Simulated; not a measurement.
**Ionisation potential and electron affinity of AlN (honeycomb monolayer)**

Aim: where the band edges of AlN (honeycomb monolayer) lie below the vacuum, level by level.

Calculated with an electronic-structure code; density functionals and G0W0, plane waves, PAW, Coulomb interaction cut off across the vacuum.

Most raw output is cut from this account.

### 1. The structure

The cell holds 2 atoms: 1 Al and 1 N. Cell: a = 3.126 Å, b = 3.126 Å, c = 23.200 Å, α = 90.0°, β = 90.0°, γ = 120.0°. Vacuum lies along c.

The structure was relaxed with PBE. The runs that relaxed it are not among those shown. The Coulomb interaction is cut off across the vacuum.

### 2. PBE, 9×9×1 mesh

The cheap functional maps the bands first; the places of the edges decide which points the dearer methods must see.

This step: DFT, PBE, plane waves, PAW; PAW set soft_1.

File input.yaml:

```yaml
crystal:
  lattice:
    - [3.1264613863, 0.0, 0.0]
    - [-1.5632306931, 2.7075949845, 0.0]
    - [0.0, 0.0, 23.2]
  atoms:
    - { symbol: Al, position: [0.3333333333, 0.6666666667, 0.5000000517] }
    - { symbol: "N", position: [0.6666666667, 0.3333333333, 0.4999999483] }
  periodic: [true, true, false]
kpoints:
  mp_grid: { grid: [9, 9, 1] }
  band_path:
    path:
      - [0, 0, 0]
      - [0.5, 0, 0]
      - [0.3333333333333, 0.3333333333333, 0]
      - [0, 0, 0]
    npoints: 10
hamiltonian:
  xc: pbe
  pseudopotentials: { kind: paw, paw: { folder: soft_1 } }
scf:
  occupations: { method: fermi_dirac, width: 0.02 }
  n_extra_bands: 4
output:
  eigenvalues: true
  write_density: true
  write_potential: true
  elf: true
  volumetric_format: npy
```

Run with:

```sh
$ dft run input.yaml --threads 4 --pin off --max-ram 17510MiB --backend cpu --events-out ev --progress --plain --runs-dir out
```

Wall time 1.8 s (4 threads of Arm Neoverse V1, shared host); peak memory 0.4 GiB; 6.3 s of CPU time.

This step gave:

- filled bands: 4
- gap: 2.906 eV
- valence top at: K
- conduction bottom at: Γ
- least direct gap: 3.619 eV
- cell height: 23.20 Å
- thickness between outer atoms: 1.78e-15 Å
- ionisation potential (top face): 5.319 eV
- electron affinity (top face): 2.413 eV

The gap is indirect, with the least direct gap 0.71 eV higher.

Table of planar mean of the electrostatic potential energy by height above the sheet's middle:

| height above the sheet's middle (Å) | planar mean of the electrostatic potential energy (eV) |
| --- | --- |
| -4.0 | -5.9e-4 |
| -3.5 | -0.00244 |
| -3.0 | -0.0104 |
| -2.5 | -0.0430 |
| -2.0 | -0.176 |
| -1.5 | -0.719 |
| -1.0 | -2.90 |
| -0.5 | -10.1 |
| 0.0 | -14.0 |
| 0.5 | -10.1 |
| 1.0 | -2.90 |
| 1.5 | -0.719 |
| 2.0 | -0.176 |
| 2.5 | -0.0430 |
| 3.0 | -0.0104 |
| 3.5 | -0.00244 |
| 4.0 | -5.9e-4 |

### 3. r2SCAN, 9×9×1 mesh

The meta-GGA depends on the orbitals through the kinetic-energy density, which usually opens the gap somewhat.

This step: DFT, r2SCAN, plane waves, PAW; PAW set soft_1.

input.yaml, the sections that differ from step 2:

```yaml
kpoints:
  mp_grid: { grid: [9, 9, 1] }
  band_path:
    path: [[0.0, 0.0, 0.0], [0.5, 0.0, 0.0], [0.3333333333, 0.3333333333, 0.0]]
    npoints: 1
hamiltonian:
  xc: r2scan
  pseudopotentials: { kind: paw, paw: { folder: soft_1 } }
scf:
  occupations: { method: fixed }
  n_extra_bands: 4
# crystal, output: as in step 2
```

Wall time 3.7 s (4 threads); peak memory 0.71 GiB; 13 s of CPU time.

Numbers from this step:

```yaml
gap: 3.404 eV
valence_top_at: K
conduction_bottom_at: Γ
least_direct_gap: 4.120 eV
cell_height: 23.20 Å
thickness_between_outer_atoms: 1.78e-15 Å
ionisation_potential_top_face: 5.544 eV
electron_affinity_top_face: 2.140 eV
```

The gap stands +0.50 eV against PBE.

### 4. HSE06, 6×6×1 mesh

HSE06 mixes in a quarter of exact exchange at short range. Exchange couples all pairs of k points, which makes a full band path dear, so levels are read on the mesh and at chosen points.

This step: DFT, HSE06, plane waves, PAW; PAW set soft_1.

input.yaml: that of step 3 with these lines changed.

```diff
@@ -10,3 +10,3 @@
 kpoints:
-  mp_grid: { grid: [9, 9, 1] }
+  mp_grid: { grid: [6, 6, 1] }
   band_path:
@@ -15,3 +15,3 @@
 hamiltonian:
-  xc: r2scan
+  xc: hse06
   pseudopotentials: { kind: paw, paw: { folder: soft_1 } }
@@ -20,7 +20,4 @@
   n_extra_bands: 4
+  convergence: { dr2_threshold: 1.0e-10 }
 output:
   eigenvalues: true
-  write_density: true
-  write_potential: true
-  elf: true
-  volumetric_format: npy
```

Elapsed: 14 s, on 4 threads; peak memory 0.83 GiB; 52 s of CPU time.

Numbers from this step:

| Quantity | Value |
| --- | --- |
| gap | 4.018 eV |
| valence top at | K |
| conduction bottom at | Γ |
| least direct gap | 4.827 eV |
| ionisation potential (top face) | 6.054 eV |
| electron affinity (top face) | 2.037 eV |

The gap stands +1.11 eV against PBE.

### 5. PBE0, 6×6×1 mesh

PBE0 keeps its quarter of exact exchange at all distances, which suits crystals with ε∞ near 4 best.

This step: DFT, PBE0, plane waves, PAW; PAW set soft_1.

input.yaml: that of step 4 with these lines changed.

```diff
@@ -15,3 +15,3 @@
 hamiltonian:
-  xc: hse06
+  xc: pbe0
   pseudopotentials: { kind: paw, paw: { folder: soft_1 } }
@@ -20,4 +20,7 @@
   n_extra_bands: 4
-  convergence: { dr2_threshold: 1.0e-10 }
 output:
   eigenvalues: true
+  write_density: true
+  write_potential: true
+  elf: true
+  volumetric_format: npy
```

The job ended after 15 s (4 threads; peak memory 0.81 GiB; 54 s of CPU time).

Numbers from this step:

* gap: 4.744 eV
* valence top at: K
* conduction bottom at: Γ
* least direct gap: 5.552 eV
* ionisation potential (top face): 6.447 eV
* electron affinity (top face): 1.703 eV

The gap stands +1.84 eV against PBE.

### 6. G0W0@PBE, 66 bands, 6×6×1 mesh

G0W0 replaces the xc potential by the self-energy, built once from these orbitals. Only a window of levels is corrected, while the sums run over the empty bands that the input names. This step takes PAW set soft_1 files.

This step: G0W0 on PBE, plane waves, PAW; PAW set soft_1.

File input.yaml:

```yaml
crystal:
  lattice:
    - [3.1264613863, 0.0, 0.0]
    - [-1.5632306931, 2.7075949845, 0.0]
    - [0.0, 0.0, 23.2]
  atoms:
    - { symbol: Al, position: [0.3333333333, 0.6666666667, 0.5000000517] }
    - { symbol: "N", position: [0.6666666667, 0.3333333333, 0.4999999483] }
  periodic: [true, true, false]
kpoints:
  mp_grid: { grid: [6, 6, 1] }
hamiltonian:
  xc: pbe
  pseudopotentials: { kind: paw, paw: { folder: soft_1 } }
scf:
  occupations: { method: fixed }
gw:
  n_empty_bands: 62
  ecut_chi: 27.0
  qp_bands: [v2, c2]
  qp_kpoints: band_edges
  screening: { model: contour_deformation }
```

Run time: 5.3 s. Hardware: 4 threads; peak memory 0.49 GiB.

Numbers from this step:

- bands summed: 66
- plane waves in the screening matrix: 73
- G0W0 gap on the mesh: 4.962 eV
- k of the valence top: 0.3333, 0.3333, 0
- k of the conduction bottom: 0, 0, 0
- starting gap on the mesh: 2.905 eV
- least direct G0W0 gap on the computed points: 5.632 eV

The gap on the mesh goes from 2.90 eV to 4.96 eV, a correction of +2.06 eV. Between the two edge states, bare exchange in place of the xc potential would open the gap by 7.20 eV, and correlation takes back 5.14 eV.

### 7. G0W0@PBE, 180 bands, 6×6×1 mesh

Another rung: the empty bands reach about as high as the screening cutoff, so the two stay in balance.

input.yaml: that of step 6 with these lines changed.

```diff
@@ -17,4 +17,4 @@
 gw:
-  n_empty_bands: 62
-  ecut_chi: 27.0
+  n_empty_bands: 176
+  ecut_chi: 54.0
   qp_bands: [v2, c2]
```

Elapsed: 20 s, on 4 threads; peak memory 1 GiB.

This step gave:

- bands summed: 180
- plane waves in the screening matrix: 153
- G0W0 gap on the mesh: 5.081 eV
- k of the valence top: 0.3333, 0.3333, 0
- k of the conduction bottom: 0, 0, 0
- starting gap on the mesh: 2.905 eV
- least direct G0W0 gap on the computed points: 5.654 eV

Against the run with 6×6×1 mesh, 62 empty bands, screening to 27 eV, PAW set soft_1 files, the gap moves by +0.12 eV.

### 8. G0W0@PBE, 384 bands, 6×6×1 mesh

input.yaml: that of step 7 with these lines changed.

```diff
@@ -16,5 +16,6 @@
   occupations: { method: fixed }
+  convergence: { dr2_threshold: 1.0e-10 }
 gw:
-  n_empty_bands: 176
-  ecut_chi: 54.0
+  n_empty_bands: 380
+  ecut_chi: 90.0
   qp_bands: [v2, c2]
```

It took 91 s on 4 threads; peak memory 2.5 GiB; 5.8 min of CPU time.

This step gave:

| Quantity | Value |
| --- | --- |
| bands summed | 384 |
| plane waves in the screening matrix | 413 |
| G0W0 gap on the mesh | 5.309 eV |
| k of the valence top | 0.3333, 0.3333, 0 |
| k of the conduction bottom | 0, 0, 0 |
| starting gap on the mesh | 2.905 eV |
| least direct G0W0 gap on the computed points | 5.954 eV |

Against the run with 6×6×1 mesh, 176 empty bands, screening to 54 eV, PAW set soft_1 files, the gap moves by +0.23 eV.

### 9. G0W0@PBE, 703 bands, 6×6×1 mesh

input.yaml: that of step 8 with these lines changed.

```diff
@@ -16,6 +16,5 @@
   occupations: { method: fixed }
-  convergence: { dr2_threshold: 1.0e-10 }
 gw:
-  n_empty_bands: 380
-  ecut_chi: 90.0
+  n_empty_bands: 699
+  ecut_chi: 135.0
   qp_bands: [v2, c2]
```

The job ended after 5.8 min (4 threads; peak memory 5.7 GiB; 22 min of CPU time).

This step gave:

```yaml
bands_summed: 703
plane_waves_in_the_screening_matrix: 649
g0w0_gap_on_the_mesh: 5.448 eV
k_of_the_valence_top: 0.3333, 0.3333, 0
k_of_the_conduction_bottom: 0, 0, 0
starting_gap_on_the_mesh: 2.905 eV
least_direct_g0w0_gap_on_the_computed_points: 6.134 eV
```

Against the run with 6×6×1 mesh, 380 empty bands, screening to 90 eV, PAW set soft_1 files, the gap moves by +0.14 eV.

### 10. Edges on one scale

Energies in eV below the vacuum level of the top face. Times are wall times on 4 threads of Arm Neoverse V1, shared host, good to a factor of about two.

| level | mesh | ionisation potential | electron affinity | difference | time |
| --- | --- | --- | --- | --- | --- |
| PBE | 9×9×1 | 5.32 | 2.41 | 2.91 | 1.8 s |
| r2SCAN | 9×9×1 | 5.54 | 2.14 | 3.40 | 3.7 s |
| HSE06 | 6×6×1 | 6.05 | 2.04 | 4.02 | 14 s |
| PBE0 | 6×6×1 | 6.45 | 1.70 | 4.74 | 15 s |
| G0W0@PBE, 66 bands | 6×6×1 | 6.31 | 1.35 | 4.96 | 5.3 s |
| G0W0@PBE, 180 bands | 6×6×1 | 6.49 | 1.40 | 5.08 | 20 s |
| G0W0@PBE, 384 bands | 6×6×1 | 6.71 | 1.40 | 5.31 | 91 s |
| G0W0@PBE, 703 bands | 6×6×1 | 6.88 | 1.44 | 5.45 | 5.8 min |

### 11. Outcome

```json
{
 "PBE": "IP 5.32 eV, EA 2.41 eV",
 "r2SCAN": "IP 5.54 eV, EA 2.14 eV",
 "HSE06": "IP 6.05 eV, EA 2.04 eV",
 "PBE0": "IP 6.45 eV, EA 1.70 eV",
 "G0W0@PBE, 703 bands (short of the band limit)": "IP 6.88 eV, EA 1.44 eV",
 "estimated G0W0 limit": "IP 7.09 eV, EA 1.47 eV",
 "known limits": "not at the basis limit; coarse mesh for a sheet"
}
```

**Reading.** From 66 to 703 bands the ionisation potential grows by +0.57 eV while the gap changes by +0.49 eV. A line in one over the bands estimates limits of 7.09 eV and 1.47 eV; the pair below gives 6.92 eV for the first, so the estimate is still climbing and is likely low. Against PBE, G0W0 at that limit moves the valence edge by −1.77 eV and the conduction edge by +0.94 eV. Absolute G0W0 levels, the valence edge above all, usually converge more slowly with bands than the gap, and all values hold for this one mesh. The mesh in the plane is coarse for a sheet; gap and any exciton binding can still move on denser ones.

[Paths, hosts, dates, memory and timing lines, banners, echoed tables and standing remarks are left out of the program output.]

[Logs are printed without paths, hosts, clocks, repeated set-up lines and the standing remarks that a program may print on its own settings, such as how far it seeks lower states.]

[Runs of the session that timed out or met a known fault of the program may be left out.]

[Cells called generated may have been cut or substituted from an entry of the Crystallography Open Database or the Materials Project.]

[Hosts, paths, dates, database ids (printed as entryN), source tags and the programs' standing remarks are cut or masked in the printed files.]
